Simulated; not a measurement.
**Molecular dynamics of random rutile alloy of IrO2 and SiO2 (96 atoms)**

Aim: follow random rutile alloy of IrO2 and SiO2 (96 atoms) for a short time with forces from DFT, then look at structure and electrons in the last frame.

Program: an electronic-structure code. Level of theory: Kohn-Sham DFT, PBE, PAW (set soft_2), plane waves. Results are calculated unless marked as measured.

### 1. The structure

The cell holds 96 atoms: 24 Si, 64 O and 8 Ir. Its edges and angles: a = 8.518 Å, b = 8.518 Å, c = 11.149 Å, α = 90.0°, β = 90.0°, γ = 90.0°. It derives from IrO2 (rutile) and SiO2, repeated 2×2×4. Rutile IrO2, 2 x 2 x 4 conventional cells, 24 of 32 Ir sites given to Si at random (x = 0.750), lattice by Vegard's rule (cell 4.259, 4.259, 2.787, 90, 90, 90); every coordinate displaced by a Gaussian of 0.07 Å.

What the set-up can't give: The host structure and its lattice constant were typed by rule, without a check against the phase diagram. The main run has no spin polarisation, so moments on Ir can't form in it, and no Hubbard term. The levels lack spin–orbit coupling, which is large for the heavy elements here.

### 2. Dynamics started at 600 K

A Nosé–Hoover thermostat steers the temperature while disturbing the dynamics little. The time step is 1.0 fs.

Contents of input.yaml:

```yaml
crystal:
  lattice:
    - [8.5176, 0.0, 0.0]
    - [0.0, 8.5176, 0.0]
    - [0.0, 0.0, 11.1492]
  atoms:
    - { symbol: Si, position: [0.01735, 0.01741, 0.00303] }
    - { symbol: Si, position: [0.24925, 0.24688, 0.1254] }
    - { symbol: O, position: [0.14596, 0.14433, 0.98808] }
    - { symbol: O, position: [0.33597, 0.35749, 0.00627] }
    - { symbol: O, position: [0.1054, 0.40747, 0.13256] }
    - { symbol: O, position: [0.40607, 0.09797, 0.12991] }
    - { symbol: Si, position: [0.00011, 0.00466, 0.25336] }
    - { symbol: Ir, position: [0.25427, 0.24246, 0.36547] }
    - { symbol: O, position: [0.15071, 0.15139, 0.25665] }
    - { symbol: O, position: [0.33437, 0.3352, 0.24565] }
    - { symbol: O, position: [0.08269, 0.39343, 0.36981] }
    - { symbol: O, position: [0.4077, 0.08777, 0.38155] }
    - { symbol: Si, position: [0.98741, 0.99485, 0.50418] }
    - { symbol: Ir, position: [0.25518, 0.23612, 0.63042] }
    - { symbol: O, position: [0.14007, 0.13939, 0.51175] }
    - { symbol: O, position: [0.34551, 0.36372, 0.51207] }
    - { symbol: O, position: [0.08642, 0.41424, 0.62243] }
    - { symbol: O, position: [0.40042, 0.09556, 0.61836] }
    - { symbol: Si, position: [0.01142, 0.00902, 0.7509] }
    - { symbol: Si, position: [0.25795, 0.23003, 0.87304] }
    - { symbol: O, position: [0.15093, 0.15139, 0.74897] }
    - { symbol: O, position: [0.33722, 0.34667, 0.75534] }
    - { symbol: O, position: [0.10354, 0.38773, 0.866] }
    - { symbol: O, position: [0.40678, 0.0839, 0.88213] }
    - { symbol: Si, position: [0.99538, 0.49057, 0.00099] }
    - { symbol: Si, position: [0.26313, 0.73447, 0.11699] }
    - { symbol: O, position: [0.15825, 0.66162, 0.0037] }
    - { symbol: O, position: [0.3515, 0.84603, 0.00425] }
    - { symbol: O, position: [0.08495, 0.91326, 0.1183] }
    - { symbol: O, position: [0.41061, 0.60277, 0.12128] }
    - { symbol: Si, position: [0.01108, 0.50009, 0.25278] }
    - { symbol: Si, position: [0.24992, 0.74932, 0.38689] }
    - { symbol: O, position: [0.14175, 0.64855, 0.24757] }
    - { symbol: O, position: [0.35198, 0.84696, 0.25216] }
    - { symbol: O, position: [0.0996, 0.89665, 0.36854] }
    - { symbol: O, position: [0.39436, 0.58484, 0.37749] }
    - { symbol: Si, position: [0.98893, 0.49218, 0.49802] }
    - { symbol: Si, position: [0.25588, 0.7529, 0.62331] }
    - { symbol: O, position: [0.15289, 0.63593, 0.50456] }
    - { symbol: O, position: [0.35018, 0.85824, 0.48626] }
    - { symbol: O, position: [0.1072, 0.90709, 0.62837] }
    - { symbol: O, position: [0.41958, 0.59434, 0.62982] }
    - { symbol: Ir, position: [0.00888, 0.50815, 0.74875] }
    - { symbol: Si, position: [0.24832, 0.7551, 0.86718] }
    - { symbol: O, position: [0.14817, 0.65878, 0.74253] }
    - { symbol: O, position: [0.33519, 0.84733, 0.75475] }
    - { symbol: O, position: [0.09867, 0.89099, 0.85934] }
    - { symbol: O, position: [0.41036, 0.59758, 0.8874] }
    - { symbol: Si, position: [0.49779, 0.99852, 0.99925] }
    - { symbol: Ir, position: [0.75193, 0.25739, 0.13092] }
    - { symbol: O, position: [0.65414, 0.14247, 0.00172] }
    - { symbol: O, position: [0.84437, 0.35043, 0.98994] }
    - { symbol: O, position: [0.58873, 0.4051, 0.12066] }
    - { symbol: O, position: [0.9042, 0.09192, 0.12549] }
    - { symbol: Si, position: [0.50666, 0.99517, 0.24549] }
    - { symbol: Si, position: [0.75211, 0.25829, 0.37345] }
    - { symbol: O, position: [0.66683, 0.14277, 0.24726] }
    - { symbol: O, position: [0.8489, 0.33141, 0.24771] }
    - { symbol: O, position: [0.58887, 0.39922, 0.37741] }
    - { symbol: O, position: [0.90043, 0.09083, 0.38374] }
    - { symbol: Ir, position: [0.49741, 0.02031, 0.49424] }
    - { symbol: Ir, position: [0.7506, 0.25329, 0.63514] }
    - { symbol: O, position: [0.64196, 0.14975, 0.49518] }
    - { symbol: O, position: [0.85272, 0.36016, 0.49861] }
    - { symbol: O, position: [0.61216, 0.41194, 0.63074] }
    - { symbol: O, position: [0.88911, 0.09396, 0.62167] }
    - { symbol: Si, position: [0.50797, 0.98654, 0.75131] }
    - { symbol: Si, position: [0.73988, 0.25415, 0.86798] }
    - { symbol: O, position: [0.65675, 0.14581, 0.74379] }
    - { symbol: O, position: [0.84887, 0.34763, 0.74861] }
    - { symbol: O, position: [0.61004, 0.4031, 0.87722] }
    - { symbol: O, position: [0.90698, 0.08845, 0.86814] }
    - { symbol: Ir, position: [0.49415, 0.50624, 0.0061] }
    - { symbol: Si, position: [0.75787, 0.75822, 0.12766] }
    - { symbol: O, position: [0.66251, 0.66253, 0.99994] }
    - { symbol: O, position: [0.85502, 0.85157, 0.99653] }
    - { symbol: O, position: [0.59008, 0.90588, 0.12353] }
    - { symbol: O, position: [0.90072, 0.59064, 0.12689] }
    [... 12 atom lines left out ...]
    - { symbol: Si, position: [0.48862, 0.5027, 0.74686] }
    - { symbol: Si, position: [0.74804, 0.75306, 0.87724] }
    - { symbol: O, position: [0.64933, 0.64487, 0.7606] }
    - { symbol: O, position: [0.84328, 0.84626, 0.74699] }
    - { symbol: O, position: [0.61082, 0.91312, 0.88619] }
    - { symbol: O, position: [0.91513, 0.59937, 0.88195] }
kpoints:
  mp_grid: { grid: [1, 1, 1] }
hamiltonian:
  xc: pbe
scf:
  occupations: { method: gaussian, width: 0.025 }
output:
  forces: true
md:
  timestep: 1.0
  n_steps: 76
  ensemble: nvt_nose_hoover
  temperature: 600
  initial_velocities: maxwell_boltzmann
  seed: 3987
```

Run with:

```sh
$ dft run input.yaml --threads 8 --pin off --max-ram 15872MiB --backend cpu --events-out ev --progress --plain --runs-dir out
```

Numbers of over 12 decimals in the logs are rounded to 6 here.

Output:

```text
Warning: md: disabling space-group detection — thermal motion breaks the input geometry's symmetry, so no spatial operation reduces the k-mesh or symmetrises the density; time reversal is kept, so that k and −k are solved as one point where they differ and the mesh holds both, and exact exchange and, on two spinor components, a DFT+U term hold to it where the run has them: [...]
Engine: dft, x86_64-unknown-linux-gnu
Pseudopotentials: kind: paw
Pseudopotential: Si, paw, valence charge 4, recommended cutoff 420 eV (normal), Si.paw
Pseudopotential: O, paw, valence charge 6, recommended cutoff 420 eV (normal), O.paw
Pseudopotential: Ir, paw, valence charge 17, recommended cutoff 420 eV (normal), Ir.paw
[... 5 lines on functional and potentials left out ...]
Crystal: 96 atoms, lattice volume = 808.869 Å³
Basis set: ecut = 420 eV, 15837 PW (Γ), exchange–correlation on 120×120×150 points (8 copies of the dense FFT grid, shifted against one another)
Bands: 404, of which v1, the nominal top of the filled ones, is band 308 counted from 1 (307 counted from 0)
Symmetry: 1 space group operations
k-points: 1
[... 7 lines on functional and potentials left out ...]
Initial density: superposition of atomic densities (neutral atoms: chi_scale 0, normalization atom), corrected by the library's trained network
Initial wavefunctions: pseudopotential atomic-orbital guess
Functional: x = pbe(κ = 0.804, μ = 0.219515), c = pbe(β = 0.066725)
SCF iter   1: F=—  HF=-147057.940213 eV  |F-HF|=—  |Δ(HF+E_count)|=         —  Δρ=1.80e-2  dr2=4.97e0  ethr=1.77e-3  ⟨swp⟩=6.0  Hψ=1730  notcnv=0  defer=33
preconditioner: auto → Resta (q_TF=auto, 2.607 Å⁻¹)  ε∞=4.5  [insulator: Δε(μ)=0.227 eV  Ē_g=16.405 eV  σ=0.025 eV  W_gap=1.00  n_scr=244 (ndim 8)  ℏωp=30.7 eV  f_vac=0.000  D(μ)=0.00/eV (n_scr^D=0)  ε∞_Penn≈4.5]
SCF iter   2: F=—  HF=-147057.500251 eV  |F-HF|=—  |Δ(HF+E_count)|=   4.40e-1  Δρ=6.51e-3  dr2=6.39e-1  ethr=8.07e-4  ⟨swp⟩=2.0  Hψ=469  notcnv=0  defer=61
SCF iter   3: F=—  HF=-147057.420968 eV  |F-HF|=—  |Δ(HF+E_count)|=   7.93e-2  Δρ=3.36e-3  dr2=1.50e-1  ethr=1.04e-4  ⟨swp⟩=2.0  Hψ=339  notcnv=0  defer=91
SCF iter   4: F=—  HF=-147057.407733 eV  |F-HF|=—  |Δ(HF+E_count)|=   1.32e-2  Δρ=2.45e-3  dr2=7.70e-2  ethr=2.43e-5  ⟨swp⟩=2.0  Hψ=339  notcnv=0  defer=91
SCF iter   5: F=—  HF=-147057.401893 eV  |F-HF|=—  |Δ(HF+E_count)|=   5.84e-3  Δρ=5.94e-4  dr2=5.70e-3  ethr=1.25e-5  ⟨swp⟩=1.0  Hψ=313  notcnv=0  defer=91
SCF iter   6: F=—  HF=-147057.401362 eV  |F-HF|=—  |Δ(HF+E_count)|=   5.30e-4  Δρ=2.25e-4  dr2=6.46e-4  ethr=9.26e-7  ⟨swp⟩=3.0  Hψ=514  notcnv=0  defer=91
SCF iter   7: F=—  HF=-147057.401287 eV  |F-HF|=—  |Δ(HF+E_count)|=   7.54e-5  Δρ=1.16e-4  dr2=2.79e-4  ethr=1.05e-7  ⟨swp⟩=1.0  Hψ=313  notcnv=0  defer=91
SCF iter   8: F=—  HF=-147057.401271 eV  |F-HF|=—  |Δ(HF+E_count)|=   1.60e-5  Δρ=3.29e-5  dr2=1.97e-5  ethr=4.52e-8  ⟨swp⟩=1.0  Hψ=313  notcnv=0  defer=91
SCF iter   9: F=—  HF=-147057.400135 eV  |F-HF|=—  |Δ(HF+E_count)|=   1.14e-3  Δρ=2.30e-5  dr2=2.65e-6  ethr=3.20e-9  ⟨swp⟩=2.0  Hψ=578  notcnv=0  defer=91
SCF iter  10: F=—  HF=-147057.400135 eV  |F-HF|=—  |Δ(HF+E_count)|=   2.96e-7  Δρ=5.90e-6  dr2=7.51e-7  ethr=4.30e-10  ⟨swp⟩=2.0  Hψ=608  notcnv=0  defer=91
SCF iter  11: F=-147057.400135 eV  HF=-147057.400135 eV  |F-HF|=7.01e-8  |Δ(HF+E_count)|=   2.91e-8  Δρ=1.97e-6  dr2=7.80e-8  ethr=1.56e-11  ⟨swp⟩=3.0  Hψ=1222  notcnv=0
SCF 1 converged in 11 iterations: F = -147057.400135 eV  dr2 = 7.80e-8
  greatest PAW one-centre occupation: 1.003 electrons in one spin orbital (limit 2), on the Ir atom at site 60 (counted from 0), in its partial waves of l = 1
md step     0: t =     0.00 fs  T =   600.0 K  F+E_penalty+E_count = -147057.40013510 eV  E_kin = 7.367820 eV  conserved = -147050.03231516 eV  (11 SCF iters)
[...]
md step     1: t =     1.00 fs  T =   667.7 K  F+E_penalty+E_count = -147058.24111572 eV  E_kin = 8.199322 eV  conserved = -147050.04177072 eV  (10 SCF iters)
[...]
md step     2: t =     2.00 fs  T =   870.1 K  F+E_penalty+E_count = -147060.75527401 eV  E_kin = 10.685113 eV  conserved = -147050.06982787 eV  (9 SCF iters)
md step     3: t =     3.00 fs  T =  1171.9 K  F+E_penalty+E_count = -147064.49981602 eV  E_kin = 14.390255 eV  conserved = -147050.10759306 eV  (9 SCF iters)
md step     4: t =     4.00 fs  T =  1524.3 K  F+E_penalty+E_count = -147068.87002450 eV  E_kin = 18.717620 eV  conserved = -147050.14503621 eV  (10 SCF iters)
md step     5: t =     5.00 fs  T =  1877.6 K  F+E_penalty+E_count = -147073.25215892 eV  E_kin = 23.056677 eV  conserved = -147050.17483133 eV  (6 SCF iters)
md step     6: t =     6.00 fs  T =  2190.5 K  F+E_penalty+E_count = -147077.13985062 eV  E_kin = 26.899038 eV  conserved = -147050.19367987 eV  (5 SCF iters)
md step     7: t =     7.00 fs  T =  2434.8 K  F+E_penalty+E_count = -147080.19176532 eV  E_kin = 29.898012 eV  conserved = -147050.20156400 eV  (5 SCF iters)
md step     8: t =     8.00 fs  T =  2596.0 K  F+E_penalty+E_count = -147082.23850948 eV  E_kin = 31.878194 eV  conserved = -147050.20038474 eV  (5 SCF iters)
md step     9: t =     9.00 fs  T =  2672.1 K  F+E_penalty+E_count = -147083.25787253 eV  E_kin = 32.812817 eV  conserved = -147050.19285572 eV  (6 SCF iters)
md step    10: t =    10.00 fs  T =  2669.9 K  F+E_penalty+E_count = -147083.33571415 eV  E_kin = 32.785870 eV  conserved = -147050.18165135 eV  (11 SCF iters)
md step    11: t =    11.00 fs  T =  2602.0 K  F+E_penalty+E_count = -147082.62547450 eV  E_kin = 31.951874 eV  conserved = -147050.16890713 eV  (6 SCF iters)
md step    12: t =    12.00 fs  T =  2483.9 K  F+E_penalty+E_count = -147081.31418129 eV  E_kin = 30.501316 eV  conserved = -147050.15609870 eV  (6 SCF iters)
md step    13: t =    13.00 fs  T =  2331.9 K  F+E_penalty+E_count = -147079.59754879 eV  E_kin = 28.634733 eV  conserved = -147050.14416106 eV  (5 SCF iters)
md step    14: t =    14.00 fs  T =  2161.7 K  F+E_penalty+E_count = -147077.66318539 eV  E_kin = 26.544869 eV  conserved = -147050.13366357 eV  (5 SCF iters)
md step    15: t =    15.00 fs  T =  1987.4 K  F+E_penalty+E_count = -147075.67962835 eV  E_kin = 24.404827 eV  conserved = -147050.12496864 eV  (5 SCF iters)
md step    16: t =    16.00 fs  T =  1820.9 K  F+E_penalty+E_count = -147073.78899303 eV  E_kin = 22.360158 eV  conserved = -147050.11833859 eV  (5 SCF iters)
md step    17: t =    17.00 fs  T =  1671.3 K  F+E_penalty+E_count = -147072.10183799 eV  E_kin = 20.523527 eV  conserved = -147050.11393934 eV  (5 SCF iters)
md step    18: t =    18.00 fs  T =  1545.0 K  F+E_penalty+E_count = -147070.69409835 eV  E_kin = 18.971778 eV  conserved = -147050.11177329 eV  (4 SCF iters)
md step    19: t =    19.00 fs  T =  1445.2 K  F+E_penalty+E_count = -147069.60702430 eV  E_kin = 17.746225 eV  conserved = -147050.11157042 eV  (5 SCF iters)
md step    20: t =    20.00 fs  T =  1372.8 K  F+E_penalty+E_count = -147068.85136599 eV  E_kin = 16.857222 eV  conserved = -147050.11274049 eV  (10 SCF iters)
md step    21: t =    21.00 fs  T =  1326.9 K  F+E_penalty+E_count = -147068.41629953 eV  E_kin = 16.293336 eV  conserved = -147050.11445846 eV  (6 SCF iters)
md step    22: t =    22.00 fs  T =  1305.7 K  F+E_penalty+E_count = -147068.28153983 eV  E_kin = 16.033406 eV  conserved = -147050.11597838 eV  (5 SCF iters)
md step    23: t =    23.00 fs  T =  1307.6 K  F+E_penalty+E_count = -147068.42774214 eV  E_kin = 16.056582 eV  conserved = -147050.11713444 eV  (4 SCF iters)
[...]
md step    69: t =    69.00 fs  T =  1302.4 K  F+E_penalty+E_count = -147074.52494944 eV  E_kin = 15.992664 eV  conserved = -147050.13805833 eV  (5 SCF iters)
md step    70: t =    70.00 fs  T =  1280.8 K  F+E_penalty+E_count = -147074.37791153 eV  E_kin = 15.727723 eV  conserved = -147050.13748890 eV  (11 SCF iters)
md step    71: t =    71.00 fs  T =  1268.7 K  F+E_penalty+E_count = -147074.34540250 eV  E_kin = 15.579304 eV  conserved = -147050.13681586 eV  (5 SCF iters)
md step    72: t =    72.00 fs  T =  1267.1 K  F+E_penalty+E_count = -147074.44124230 eV  E_kin = 15.559952 eV  conserved = -147050.13642226 eV  (4 SCF iters)
md step    73: t =    73.00 fs  T =  1276.6 K  F+E_penalty+E_count = -147074.67376019 eV  E_kin = 15.676430 eV  conserved = -147050.13685660 eV  (5 SCF iters)
md step    74: t =    74.00 fs  T =  1296.6 K  F+E_penalty+E_count = -147075.03787806 eV  E_kin = 15.922196 eV  conserved = -147050.13851637 eV  (5 SCF iters)
md step    75: t =    75.00 fs  T =  1325.1 K  F+E_penalty+E_count = -147075.50964022 eV  E_kin = 16.272326 eV  conserved = -147050.14136929 eV  (4 SCF iters)
[...]
md step    76: t =    76.00 fs  T =  1358.7 K  F+E_penalty+E_count = -147076.04711629 eV  E_kin = 16.684588 eV  conserved = -147050.14491852 eV  (11 SCF iters)
SCF converged after 11 iterations
Free energy (F): -147076.047116 eV
Harris-Foulkes:  -147076.047116 eV  (|F-HF|=3.92e-8)
Internal energy: -147076.029593 eV  (E = F + TS)
E sigma→0 (E₀):  -147076.038355 eV
Entropy (-TS):   -0.017523 eV (-0.183 meV/atom)
Fermi energy:    12.684505 eV
--- Per-component energies (eV) ---
  E_band       = -1009.921315
  E_kinetic    = 17587.719179
  E_local      = -36168.646498  (includes V_loc(G=0)·N_el)
  E_nonlocal   = 4212.271804
  E_hartree    = 13633.575367
  E_xc         = -8256.259817
  E_vxc        = -9648.039847  (∫ρ·V_xc dr)
  E_paw        = -96262.435581  (= ΣΔE_a)
  E_vpaw       = -4260.539552  (= ΣTr[D̂ρ^β])
  E_aug_tail   = 0.162186  (compensation charges beyond the density's cutoff)
  E_ewald      = -41822.416234
  E_smearing   = -0.017523  (= −TS)
  E_closure    = 0.000000  (closes the sum)
  Σ components = -147076.047116   (vs F -147076.047116, Δ=0.00e0)
--- Forces (eV/Å), atoms counted from 1 ---
  atom   1  Si    -4.36621776     1.32204405     2.90465733
  atom   2  Si    -0.06822748    -0.99629188    -0.23147750
  atom   3  O      4.07024848     3.64511983    -2.20190087
  atom   4  O     -4.51437439    -4.30483962     0.43547382
  atom   5  O     -0.00538563    -0.75347658     0.70375104
  atom   6  O     -1.26260330     1.20657901    -1.89398964
  atom   7  Si     0.54048537     4.23009884    -2.32357489
  atom   8  Ir     1.17663888    -0.85917976    -2.82402697
  atom   9  O      1.47619657    -0.31978506     2.67219990
  atom  10  O      0.64857130     0.45562954    -0.58246261
  atom  11  O     -1.63917210     4.08392373     0.20790301
  atom  12  O     -1.80306336     1.97172066     5.34876757
  atom  13  Si     1.09359606     0.55312200    -0.71730662
  atom  14  Ir    -1.76869663     2.22854442    -4.10834032
[...]
atom  95  O     -1.69082193     0.06354311     0.78234435
  atom  96  O      1.30402623    -0.71636135    -1.04411553
  max |Σ_I F_I| component: 7.72e-6 eV/Å
--- MD trajectory: 76 steps, t = 0.0 → 76.0 fs ---
  final state: T = 1358.7 K   F+E_penalty+E_count = -147076.04711629 eV   E_kin = 16.684588 eV
  conserved energy: peak-to-peak 1.692e-1 eV (1.763e-3 eV/atom) over 76.0 fs
```

Elapsed: 5.4 min, on 8 threads of Intel Xeon Platinum 8259CL at 2.50GHz (Skylake/Cascade Lake), shared host; peak memory 1.5 GiB.

The column dr2 measures how far the density is from self-consistency, as an energy; F and HF (Harris–Foulkes) agree once it is small.

The program notes that it switched symmetry off.

Rows from the run:

| time (fs) | T (K) | potential (meV/atom) | conserved (meV/atom) |
| --- | --- | --- | --- |
| 0.0 | 600 | 0.0 | 0.00 |
| 5.0 | 1878 | -165.1 | -1.48 |
| 10.0 | 2670 | -270.2 | -1.56 |
| 15.0 | 1987 | -190.4 | -0.97 |
| 20.0 | 1373 | -119.3 | -0.84 |
| 25.0 | 1374 | -125.9 | -0.93 |
| 30.0 | 1691 | -173.7 | -1.15 |
| 35.0 | 1832 | -199.4 | -1.13 |
| 41.0 | 1733 | -195.9 | -1.18 |
| 46.0 | 1492 | -171.6 | -1.05 |
| 51.0 | 1504 | -179.0 | -1.07 |
| 56.0 | 1693 | -209.8 | -1.23 |
| 61.0 | 1650 | -211.9 | -1.22 |
| 66.0 | 1414 | -188.7 | -1.12 |
| 71.0 | 1269 | -176.5 | -1.09 |
| 76.0 | 1359 | -194.2 | -1.17 |

Mean square displacement from the first frame to the last: Si 0.033 Å², O 0.074 Å², Ir 0.055 Å².

Table of mean square displacement by time lag:

| time lag (fs) | Ir (Å²) | O (Å²) | Si (Å²) |
| --- | --- | --- | --- |
| 1.0 | 1.9e-5 | 2.8e-4 | 1.1e-4 |
| 2.0 | 7.8e-5 | 0.00111 | 4.6e-4 |
| 4.0 | 3.1e-4 | 0.00440 | 0.00184 |
| 5.0 | 4.9e-4 | 0.00681 | 0.00286 |
| 7.0 | 9.6e-4 | 0.0130 | 0.00551 |
| 8.0 | 0.00125 | 0.0167 | 0.00712 |
| 10.0 | 0.00194 | 0.0248 | 0.0108 |
| 11.0 | 0.00234 | 0.0291 | 0.0129 |
| 13.0 | 0.00322 | 0.0379 | 0.0173 |
| 14.0 | 0.00371 | 0.0423 | 0.0196 |
| 16.0 | 0.00476 | 0.0506 | 0.0242 |
| 17.0 | 0.00533 | 0.0544 | 0.0266 |
| 19.0 | 0.00653 | 0.0610 | 0.0311 |
| 21.0 | 0.00781 | 0.0662 | 0.0353 |
| 22.0 | 0.00849 | 0.0683 | 0.0372 |
| 24.0 | 0.00990 | 0.0711 | 0.0407 |
| 25.0 | 0.0106 | 0.0720 | 0.0422 |
| 27.0 | 0.0122 | 0.0725 | 0.0447 |
| 28.0 | 0.0129 | 0.0724 | 0.0456 |
| 30.0 | 0.0146 | 0.0712 | 0.0471 |
| 31.0 | 0.0154 | 0.0703 | 0.0476 |
| 33.0 | 0.0172 | 0.0680 | 0.0481 |
| 34.0 | 0.0181 | 0.0668 | 0.0481 |
| 36.0 | 0.0200 | 0.0642 | 0.0477 |
| 38.0 | 0.0220 | 0.0617 | 0.0469 |

Over the second half of 76 fs the temperature averages 1529 K, falling from about 1673 to 1301 K (means over the first and last quarter of that half). The conserved energy stays within 1.8 meV/atom, peak to peak. From first frame to last O has the largest mean square displacement, 0.074 Å² at the end; the farthest move is 0.59 Å. The mean temperature of 1529 K lies well off the 600 K of the input, so the thermostat hasn't yet brought the run to equilibrium. The count of bonds goes from 192 in the first frame to 191 in the last, by one set of cutoffs: 1 pairs passed out of them and 0 came within. The run spans 0.08 ps, too short for its means to be equilibrium values.

(Part 1 of 2 ends here.)

[Logs are printed without paths, hosts, clocks, repeated set-up lines and the standing remarks that a program may print on its own settings, such as how far it seeks lower states.]

[Hosts, paths, dates, database ids (printed as entryN), source tags and the programs' standing remarks are cut or masked in the printed files.]
